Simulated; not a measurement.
# Electron–phonon scattering in ZnPt in the L10 ordering, part 2 of 4

How good a conductor is ZnPt in the L10 ordering when only phonons scatter, and how much computing does the answer need?

DFT PBEsol, scalar-relativistic, plane waves, PAW.

So far. Step 3 (Relaxing cell and atoms): The largest force is now zero by symmetry and the largest stress component 0.021 GPa. Step 4 (Tight relaxation): The largest force is now zero by symmetry and the largest stress component 5.3e-4 GPa, small enough for phonons. The relaxed cell has a = 2.830, c = 3.487 Å (conventional setting).

The structure was built from a prototype and need not be the compound's stable phase.

### 5. Phonons by linear response: q 2×2×2, k 6×6×4

Couplings are defined for a stable lattice alone, so phonons come first.

Input file input.yaml:

```yaml
crystal:
  lattice:
    - [2.8298058657, 0.0, 0.0]
    - [0.0, 2.8298058657, 0.0]
    - [0.0, 0.0, 3.4867502183]
  atoms:
    - { symbol: Pt, position: [0.0, 0.0, 0.0] }
    - { symbol: Zn, position: [0.5, 0.5, 0.5] }
kpoints:
  mp_grid: { grid: [6, 6, 4] }
hamiltonian:
  xc: pbesol
scf:
  occupations: { method: methfessel_paxton, width: 0.2 }
output:
  eigenvalues: true
phonons:
  method: dfpt
  qmesh: [2, 2, 2]
  temperatures: { t_max: 1000, t_step: 50 }
  qpath:
    path:
      - [[0.0, 0.0, 0.0], [0.0, 0.5, 0.0], [0.5, 0.5, 0.0], [0.0, 0.0, 0.0], [0.0, 0.0, 0.5], [0.0, 0.5, 0.5], [0.5, 0.5, 0.5], [0.0, 0.0, 0.5]]
      - [[0.0, 0.5, 0.0], [0.0, 0.5, 0.5]]
      - [[0.5, 0.5, 0.0], [0.5, 0.5, 0.5]]
    npoints: 10
```

Started as:

```
$ dft run input.yaml --threads 4 --pin off --max-ram 8192MiB --backend cpu --events-out ev --progress --plain --runs-dir out
```

Numbers of over 12 decimals in the logs are rounded to 6 here.

The log of the run:

```text
[...]
Crystal: 2 atoms, lattice volume = 27.921 Å³
Basis set: ecut = 420 eV, 543 PW (Γ), exchange–correlation on 40×40×48 points (8 copies of the dense FFT grid, shifted against one another)
Bands: 19, of which v1, the nominal top of the filled ones, is band 15 counted from 1 (14 counted from 0)
Symmetry: 16 space group operations
k-points: 30 of 144
[...]
SCF iter   1: F=—  HF=-15665.923762 eV  |F-HF|=—  |Δ(HF+E_count)|=         —  Δρ=1.19e-2  dr2=3.84e-2  ethr=1.77e-3  ⟨swp⟩=4.8  Hψ=2338  notcnv=0
[...]
SCF iter   8: F=-15665.913659 eV  HF=-15665.913659 eV  |F-HF|=7.28e-12  |Δ(HF+E_count)|=  4.00e-11  S|Δr|=    0.00e0  Δρ=1.11e-7  dr2=2.10e-12  ethr=1.00e-12  ⟨swp⟩=5.5  Hψ=2541  notcnv=0
SCF 1 converged in 8 iterations: F = -15665.913659 eV  dr2 = 2.10e-12
[...]
SCF iter   1: F=—  HF=-15665.913660 eV  |F-HF|=—  |Δ(HF+E_count)|=         —  Δρ=2.59e-7  dr2=1.56e-11  ethr=2.52e-8  ⟨swp⟩=3.0  Hψ=4050  notcnv=0
eigensolver tolerance schedule: the retry pair's looser diagonalisation over-reported the residual by 486164.42 of it (diagonalisation noise at an unbounded share of the residual, at the tolerance the schedule requests for it); recorded, not acted on — ethr = c·dr2/N_el stays at c = 1.0e-1
[...]
SCF iter   2: F=—  HF=-15665.913659 eV  |F-HF|=—  |Δ(HF+E_count)|=   1.74e-6  S|Δr|=    0.00e0  Δρ=1.51e-7  dr2=5.43e-12  ethr=1.00e-12  ⟨swp⟩=2.7  Hψ=2507  notcnv=0
SCF iter   3: F=-15665.913659 eV  HF=-15665.913659 eV  |F-HF|=0.00e0  |Δ(HF+E_count)|=  3.64e-12  S|Δr|=    0.00e0  Δρ=7.68e-8  dr2=1.15e-12  ethr=1.00e-12  ⟨swp⟩=1.3  Hψ=1275  notcnv=0
SCF 2 converged in 3 iterations: F = -15665.913659 eV  dr2 = 1.15e-12
phonons: the bands overlap, so this run is a metal and interpolates without the dipole-dipole term. If the crystal is really an insulator or semiconductor, its LO-TO splitting is missing
NSCF: frozen V_eff on 30 k-points
[...]
DFPT response loops at q = (0, 0, 0) (fractional): preconditioner auto → Kerker (q_TF=auto, 2.761 Å⁻¹) (partly filled bands, converged f_vac=0.000); β = 1.00, the filter's whole step (`scf.mixing.beta` (0.50) is not read by the response loops under this deck's `scf.mixing.preconditioner`; to damp them name `kerker` or `kerker_dos`, under which they read `scf.mixing.beta`, and type it under 1.00, their step now; both keys bind the ground state too); Broyden in place of MSR1
[...]
SCF converged after 8 iterations
Stability not checked: this state was not tested for a lower state beside it, because cold or Methfessel-Paxton smearing, or corrected tetrahedra, fill the levels in a way that the test cannot read (fill_not_monotonic; see scf.lower_state_search)
Free energy (F): -15665.913659 eV
[...]
Internal energy: -15665.914775 eV  (E = F + TS)
E sigma→0 (E₀):  -15665.913938 eV
Entropy (-TS):   0.001116 eV (0.558 meV/atom)
Fermi energy:    18.618265 eV
Step filling:    the computed levels leave a gap of 0.0071 eV = 0.0 smearing widths at the electron count; against every level under it full and every level over it empty, smearing changes F+E_penalty+E_count by -0.397 meV and its σ→0 estimate by -0.676 meV
[...]
--- Band table (eV; the first three rows and the last of 30) ---
  k-point 0: bands = [... 11 lower, 14.4001, 16.9555, 16.9555, 17.5181, 20.8035, 26.9988, 26.9988, 27.5973]
  k-point 1: bands = [... 11 lower, 13.9486, 16.4548, 16.4548, 17.4790, 18.0146, 28.6981, 28.6981, 31.8609]
  k-point 2: bands = [... 11 lower, 13.2742, 16.0063, 16.0063, 16.4870, 17.4397, 30.9283, 32.5031, 32.5031]
  k-point 29: bands = [... 11 lower, 13.1927, 17.1713, 18.6939, 21.3316, 23.6588, 23.6588, 24.0956, 25.6235]
--- Phonons (Γ-DFPT): 4 representative perturbations + reference (Σ response iterations 13) ---
  ASR residual: 1.112e-4 → 0.000e0 eV/Å²; symmetrization residual: 8.270e-6 eV/Å²
  ASR residual per site (eV/Å²): 1.11e-4 1.44e-5
  Γ frequencies (cm⁻¹): 0.00 0.00 0.00 158.73 158.73 210.21
--- Phonons (arbitrary-q DFPT): 6 irreducible q on the 2×2×2 mesh ---
  q = [0.0000, 0.0000, 0.0000] (star 1, of the zone-centre solve; hermiticity 2.08e-6, symmetrization 4.79e-13): -0.00 -0.00 0.00 158.73 158.73 210.21
  q = [0.0000, 0.0000, -0.5000] (star 1, 4 solved perturbations in 156 linear systems a pass and spin channel, the states on 48 of 144 k-point pairs; hermiticity 1.67e-9, symmetrization 7.94e-10): 77.88 77.88 119.34 144.47 144.47 221.54
  q = [0.0000, -0.5000, 0.0000] (star 2, 6 solved perturbations on 48 of 144 k-point pairs; hermiticity 7.31e-8, symmetrization 3.70e-8): 84.97 97.77 142.35 160.62 184.31 214.55
[...]
sum rule: each row above includes the acoustic sum rule's correction from the zone centre's row sums; it moved no ω² by more than (0.39 cm⁻¹)²
  mesh force constants: q→R imaginary residual 2.15e-17; ASR residual 1.112e-4 → 0.000e0 eV/Å²; symmetrization residual 4.441e-15 eV/Å²
  interpolated dispersion: 93 rows × 6 modes
  density of states and harmonic sums: on the 22×22×18 q-mesh, interpolated from the force constants of a 2×2×2 supercell (no non-analytic term)
  largest difference from the sums on the solved wave vectors: F 7.48e-2 eV, S 1.07e-4 and C_V 3.23e-5 eV/K
  zero-point energy: 0.052855 eV/cell   skipped modes (ω ≤ 0): 3   left out of the sums: 5.74e-5 of the cell's modes: C_V's classical limit lies that fraction below 3 k_B per atom; for a crystal, a wire or a layer, F and S can be off by more, and a phonons.interpolated_qmesh denser along its periods is the remedy for the sampling
```

It took 19 s on 4 threads of Arm Neoverse V1, shared host; peak memory 0.45 GiB.

Reading the cycles: dr2 is the Hartree energy of the density residual (eV), the measure of convergence; HF is the Harris–Foulkes estimate of the energy, which meets the free energy F at convergence.

Numbers from this step:

```yaml
zero_point_energy: 0.05285 eV/cell
share_of_imaginary_modes_in_the_plain_interpolation_between_solved_wavevectors: 0
highest_frequency_solved_or_plainly_interpolated: 224 cm⁻¹
debye_temperature_second_moment: 281 K
```

Solved on the 2×2×2 mesh alone; all other wavevectors are interpolated. Phonon branches along the path, in cm⁻¹:

```csv
point,branch 1,branch 2,branch 3,branch 4,branch 5,branch 6
Γ,0,0,0,159,159,210
halfway,56,64,114,152,188,199
X,85,98,142,161,184,215
halfway,105,112,126,179,192,209
M,112,120,120,173,212,212
halfway,84,92,127,173,191,194
Γ,0,0,0,159,159,210
halfway,52,52,85,153,153,216
Z,78,78,119,144,144,222
halfway,75,87,97,140,189,219
R,43,95,98,134,214,224
halfway,75,124,130,164,204,213
A,103,157,157,189,189,192
halfway,69,98,127,166,187,213
Z,78,78,119,144,144,222
jump to X,85,98,142,161,184,215
halfway,76,90,123,138,211,214
R,43,95,98,134,214,224
jump to M,112,120,120,173,212,212
halfway,107,136,136,183,204,204
A,103,157,157,189,189,192
```

The phonon branches as a text plot (rows in cm⁻¹):

```
    219 |                       ***********        ****   **
    210 |**   **********    ****       ******    **    *******
    201 |  ***    **  * * **          *    ***  *       *     **
    191 |   **         * *           *       ******    *       **
    182 |  *  ****     ** *                  *  ** *          *
    173 |       * *****  * *        *       *       *       **
    163 |**   **          ****     *       *      ** *
    154 |****                 ***            ****   * **        *
    145 |    ***                 ****    **  *   *   ****      *
    135 |       *                    ****   *   *        ***  *
    126 |   *    ***  ****                 *     **      *   *
    117 |         *****   *      **                *        *
    107 |        ********          *      *   *       *   * *****
     98 |  *  ***       *       *   ******   * *  * ** *   *
     89 |      **        * *        ****        *  * * ****
     79 |   ***           *       ****     **    *  ***  *
     70 |    *            *    * *                **
     61 |   *              *    *     *   *               *
     51 | **               *           * *
     42 |  *                  **        *                  *
     33 |                   *
     23 |**                 * *
     14 |*
      5 |                    *
         Γ     X     M       Γ    Z     R     A       Z|X  R|M  A
```

Lowest modes at the softest wavevector of the mesh. Modes at q = (0.000, 0.500, 0.500), with each element's share of the kinetic energy:

```csv
mode,frequency (cm⁻¹),Pt %,Zn %
1,43.3,78,22
2,94.8,100,0
3,97.7,62,38
4,134.5,0,100
5,214.4,22,78
6,224.0,38,62
```

Displacements in mode 1 (43.3 cm⁻¹), the largest set to 1, in the home cell:
```
Pt1 0.00 0.00 1.00
Zn2 0.00 0.93 0.00
```

Displacements in mode 3 (97.7 cm⁻¹), the largest set to 1, in the home cell:
```
Pt1 0.00 0.74 0.00
Zn2 0.00 0.00 1.00
```

Among the solved wavevectors the lowest mode, translations apart, is 43.3 cm⁻¹, so these are real on this k mesh.

### 6. Resistivity: q 2×2×2, k 6×6×4, scattering 8×8×8

The cheapest meshes give a first estimate and the cost of a run.

Edit input.yaml of step 5 so:

```diff
@@ -26 +26,5 @@
     npoints: 10
+  electrical_resistivity:
+    mesh: [8, 8, 8]
+    temperatures: [20.0, 50.0, 77.0, 100.0, 150.0, 200.0, 300.0, 400.0, 600.0, 800.0]
+  electron_occupations: "off"
```

The log of the run:

```text
[...]
Crystal: 2 atoms, lattice volume = 27.921 Å³
Basis set: ecut = 420 eV, 543 PW (Γ), exchange–correlation on 40×40×48 points (8 copies of the dense FFT grid, shifted against one another)
Bands: 19, of which v1, the nominal top of the filled ones, is band 15 counted from 1 (14 counted from 0)
Symmetry: 16 space group operations
k-points: 30 of 144
[...]
SCF iter   1: F=—  HF=-15665.923762 eV  |F-HF|=—  |Δ(HF+E_count)|=         —  Δρ=1.19e-2  dr2=3.84e-2  ethr=1.77e-3  ⟨swp⟩=4.8  Hψ=2338  notcnv=0
[...]
SCF iter   8: F=-15665.913659 eV  HF=-15665.913659 eV  |F-HF|=7.28e-12  |Δ(HF+E_count)|=  4.00e-11  S|Δr|=    0.00e0  Δρ=1.11e-7  dr2=2.10e-12  ethr=1.00e-12  ⟨swp⟩=5.5  Hψ=2541  notcnv=0
SCF 1 converged in 8 iterations: F = -15665.913659 eV  dr2 = 2.10e-12
[...]
SCF iter   3: F=-15665.913659 eV  HF=-15665.913659 eV  |F-HF|=0.00e0  |Δ(HF+E_count)|=  3.64e-12  S|Δr|=    0.00e0  Δρ=7.68e-8  dr2=1.15e-12  ethr=1.00e-12  ⟨swp⟩=1.3  Hψ=1275  notcnv=0
SCF 2 converged in 3 iterations: F = -15665.913659 eV  dr2 = 1.15e-12
[...]
SCF iter   1: F=—  HF=-15665.923762 eV  |F-HF|=—  |Δ(HF+E_count)|=         —  Δρ=1.19e-2  dr2=3.84e-2  ethr=1.77e-3  ⟨swp⟩=4.8  Hψ=2338  notcnv=0
[...]
SCF iter   8: F=-15665.913659 eV  HF=-15665.913659 eV  |F-HF|=3.64e-12  |Δ(HF+E_count)|=  4.37e-11  S|Δr|=    0.00e0  Δρ=1.11e-7  dr2=2.10e-12  ethr=1.00e-12  ⟨swp⟩=3.0  Hψ=1464  notcnv=0
SCF 3 converged in 8 iterations: F = -15665.913659 eV  dr2 = 2.10e-12
[...]
SCF converged after 8 iterations
[...]
Free energy (F): -15665.913659 eV
[...]
Internal energy: -15665.914775 eV  (E = F + TS)
E sigma→0 (E₀):  -15665.913938 eV
Entropy (-TS):   0.001116 eV (0.558 meV/atom)
Fermi energy:    18.618265 eV
[...]
--- Band table (eV; the first three rows and the last of 30) ---
  k-point 0: bands = [... 11 lower, 14.4001, 16.9555, 16.9555, 17.5181, 20.8035, 26.9988, 26.9988, 27.5973]
  k-point 1: bands = [... 11 lower, 13.9486, 16.4548, 16.4548, 17.4790, 18.0146, 28.6981, 28.6981, 31.8609]
  k-point 2: bands = [... 11 lower, 13.2742, 16.0063, 16.0063, 16.4870, 17.4397, 30.9283, 32.5031, 32.5031]
  k-point 29: bands = [... 11 lower, 13.1927, 17.1713, 18.6939, 21.3316, 23.6588, 23.6588, 24.0956, 25.6235]
[...]
ASR residual: 1.130e-4 → 0.000e0 eV/Å²; symmetrization residual: 4.970e-7 eV/Å²
  ASR residual per site (eV/Å²): 1.13e-4 1.27e-5
  Γ frequencies (cm⁻¹): 0.00 0.00 0.00 158.73 158.73 210.21
--- Phonons (arbitrary-q DFPT): 6 irreducible q on the 2×2×2 mesh ---
[...]
interpolated dispersion: 93 rows × 6 modes
[...]
--- Electrical resistivity: potentials and phonons of a 2×2×2 supercell ---
  scattering by harmonic phonons alone, with no dipole-dipole term; scattering by other electrons, impurities, surfaces and spin disorder is left out, and so is spin–orbit coupling
  the resistivity is that of a variational response, whose dependence on the energy is improved iteratively
  at the Fermi level of each mesh (of a tensor a third of its trace):
           mesh   spin    states/(eV spin)  plasma energy (eV)         λ      λ_tr    ħω_log (meV)
          8×8×8                     0.1920              6.8572    0.1422    0.1492          12.949
          4×4×4                     2.0487              6.0575    0.3861    0.8048          21.159
  resistivity on the deck's mesh, µΩ·cm:
     T (K)       trace/3  mesh converged            xx            yy            zz    lowest order   relaxation time
     20.00     9.6298e-3              no     1.0206e-2     1.0206e-2     8.4766e-3       2.0703e-2         1.2721e-2
     50.00     2.5167e-1              no     2.7675e-1     2.7675e-1     2.0151e-1       3.2937e-1         2.5149e-1
     77.00     6.4474e-1              no     7.3139e-1     7.3139e-1     4.7146e-1       7.3915e-1         6.2247e-1
    100.00      1.0008e0              no      1.1483e0      1.1483e0     7.0572e-1        1.1011e0         9.6391e-1
    150.00      1.7507e0              no      2.0272e0      2.0272e0      1.1978e0        1.8709e0          1.6917e0
    200.00      2.4664e0              no      2.8642e0      2.8642e0      1.6708e0        2.6156e0          2.3889e0
    300.00      3.8502e0              no      4.4798e0      4.4798e0      2.5911e0        4.0690e0          3.7365e0
    400.00      5.2134e0              no      6.0695e0      6.0695e0      3.5013e0        5.5142e0          5.0621e0
    600.00      7.9445e0              no      9.2494e0      9.2494e0      5.3348e0        8.4493e0          7.7171e0
    800.00      1.0699e1              no      1.2452e1      1.2452e1      7.1944e0        1.1436e1          1.0395e1
  mean free path at 20 K (of a tensor a third of its trace): 16853 nm by what each carries, 13834 by the Fermi surface alone
[...]
the resistivity times a path that all electrons share, by the Fermi surface of the deck's mesh alone (a third of the trace): 1.356e-15 Ω·m²
  not converged in the mesh (λ; λ_tr; the resistivity at 20 K by 282.47 %; the resistivity at 50 K by 217.60 %; the resistivity at 77 K by 204.61 %; the resistivity at 100 K by 172.26 %; the resistivity at 150 K by 128.27 %; the resistivity at 200 K by 113.81 %; the resistivity at 300 K by 92.51 %; the resistivity at 400 K by 80.74 %; the resistivity at 600 K by 67.12 %; the resistivity at 800 K by 62.90 %): between  [...]
  vibrations of 8 cells: unjudged by the run; compare a larger repeat
  the changes of the potential over all sites missed a rigid shift's by 0.00 % (the site terms' by 0.12 %)
  between the force constants' wavevectors the phonons are obtained by Fourier interpolation alone: phonons.electron_occupations is off
```

Run time: 36 s. Hardware: 4 threads; peak memory 0.53 GiB; 2.1 min of CPU time.

Numbers from this step:

```
resistivity at 300 K                 : 3.85 μΩ cm, mean of the axes
coupling constant λ                  : 0.1422
density of states at the Fermi level : 0.192 states/eV a spin and cell
log mean phonon energy ħω_log        : 12.95 meV
transport coupling constant λ_tr     : 0.1377, 0.1377, 0.1721 (xx, yy, zz)
Drude plasma energy                  : 5.868, 5.868, 8.496 eV (xx, yy, zz)
resistivity times mean free path     : 16.2, 16.2, 8.269 × 10⁻¹⁶ Ω m² (xx, yy, zz)
second-moment phonon energy ħω₂      : 15.53 meV, from the broadened α²F curve
coupling λ by branch                 : 0.0478, 0.0295, 0.0272, 0.0131, 0.0124, 0.0122 (branches by rank of frequency)
```

Phonon-limited, linearised Boltzmann equation on a 8x8x8 mesh. The resistivity by temperature; values in μΩ cm:

```csv
temperature (K),along x,along z
20,0.0102,0.00848
50,0.277,0.202
77,0.731,0.471
100,1.15,0.706
150,2.03,1.20
200,2.86,1.67
300,4.48,2.59
400,6.07,3.50
600,9.25,5.33
800,12.4,7.19
```

Some states were left unconverged by the eigensolver. By its own test the run is not converged in the mesh. λ = 0.142 and 3.85 μΩ cm at 300 K. The run's own test puts 93 % between its two finest meshes on the component of the resistivity at 300 K that moves most, so it is not converged. By the run's own test λ moves by 172 % between its two finest scattering meshes.

### 7. Electron–phonon run: q 2×2×2, k 8×8×6, scattering 12×12×12

The next rung changes the k mesh of the density and its response; the scattering mesh, which samples the Fermi surface.

Edit input.yaml of step 6 so:

```diff
@@ -9,3 +9,3 @@
 kpoints:
-  mp_grid: { grid: [6, 6, 4] }
+  mp_grid: { grid: [8, 8, 6] }
 hamiltonian:
@@ -27,4 +27,3 @@
   electrical_resistivity:
-    mesh: [8, 8, 8]
+    mesh: [12, 12, 12]
     temperatures: [20.0, 50.0, 77.0, 100.0, 150.0, 200.0, 300.0, 400.0, 600.0, 800.0]
-  electron_occupations: "off"
```

The log of the run:

```text
[...]
Crystal: 2 atoms, lattice volume = 27.921 Å³
Basis set: ecut = 420 eV, 543 PW (Γ), exchange–correlation on 40×40×48 points (8 copies of the dense FFT grid, shifted against one another)
Bands: 19, of which v1, the nominal top of the filled ones, is band 15 counted from 1 (14 counted from 0)
Symmetry: 16 space group operations
k-points: 60 of 384
[...]
not converged in the mesh (λ_tr; the resistivity at 20 K by 14.75 %; the resistivity at 50 K by 36.92 %; the resistivity at 77 K by 46.36 %; the resistivity at 100 K by 50.09 %; the resistivity at 150 K by 53.38 %; the resistivity at 200 K by 54.58 %; the resistivity at 300 K by 55.68 %; the resistivity at 400 K by 56.56 %; the resistivity at 600 K by 58.09 %; the resistivity at 800 K by 58.42 %): between neighbour [...]
  vibrations of 8 cells: unjudged by the run; compare a larger repeat
[...]
[key lines of the parts left out:]
SCF converged after 9 iterations
Free energy (F): -15665.872936 eV
Fermi energy:    18.570253 eV
```

Run time: 75 s. Hardware: 4 threads; peak memory 0.59 GiB; 4.5 min of CPU time.

Numbers from this step:

| Quantity | Value |
| --- | --- |
| zero point energy | 0.05199 eV/cell |
| highest frequency, solved or plainly interpolated | 224.5 cm⁻¹ |
| Debye temperature (second moment) | 277 K |
| resistivity at 300 K | 3.399 μΩ cm, mean of the axes |
| coupling constant λ | 0.1488 |
| density of states at the Fermi level | 0.2103 states/eV a spin and cell |
| log mean phonon energy ħω_log | 12.28 meV |
| transport coupling constant λ_tr | 0.1463, 0.1463, 0.1676 (xx, yy, zz) |
| Drude plasma energy | 6.552, 6.552, 8.689 eV (xx, yy, zz) |
| resistivity times mean free path | 13.47, 13.47, 7.966 × 10⁻¹⁶ Ω m² (xx, yy, zz) |
| second-moment phonon energy ħω₂ | 14.82 meV, from the broadened α²F curve |
| coupling λ by branch | 0.0511, 0.0337, 0.0286, 0.0122, 0.0116, 0.0116 (branches by rank of frequency) |

By its own test the run is not converged in the mesh. λ = 0.149 and 3.40 μΩ cm at 300 K, against 0.142 and 3.85 in the run with q 2×2×2, k 6×6×4, scattering 8×8×8 (+4.6 % and -11.7 %). The run's own test puts 56 % between its two finest meshes on the component of the resistivity at 300 K that moves most, more than that change.

(Continued in part 3 of 4.)

[Logs are printed without paths, hosts, clocks, repeated set-up lines and the standing remarks that a program may print on its own settings, such as how far it seeks lower states.]

[Hosts, paths, dates, database ids (printed as entryN), source tags and the programs' standing remarks are cut or masked in the printed files.]
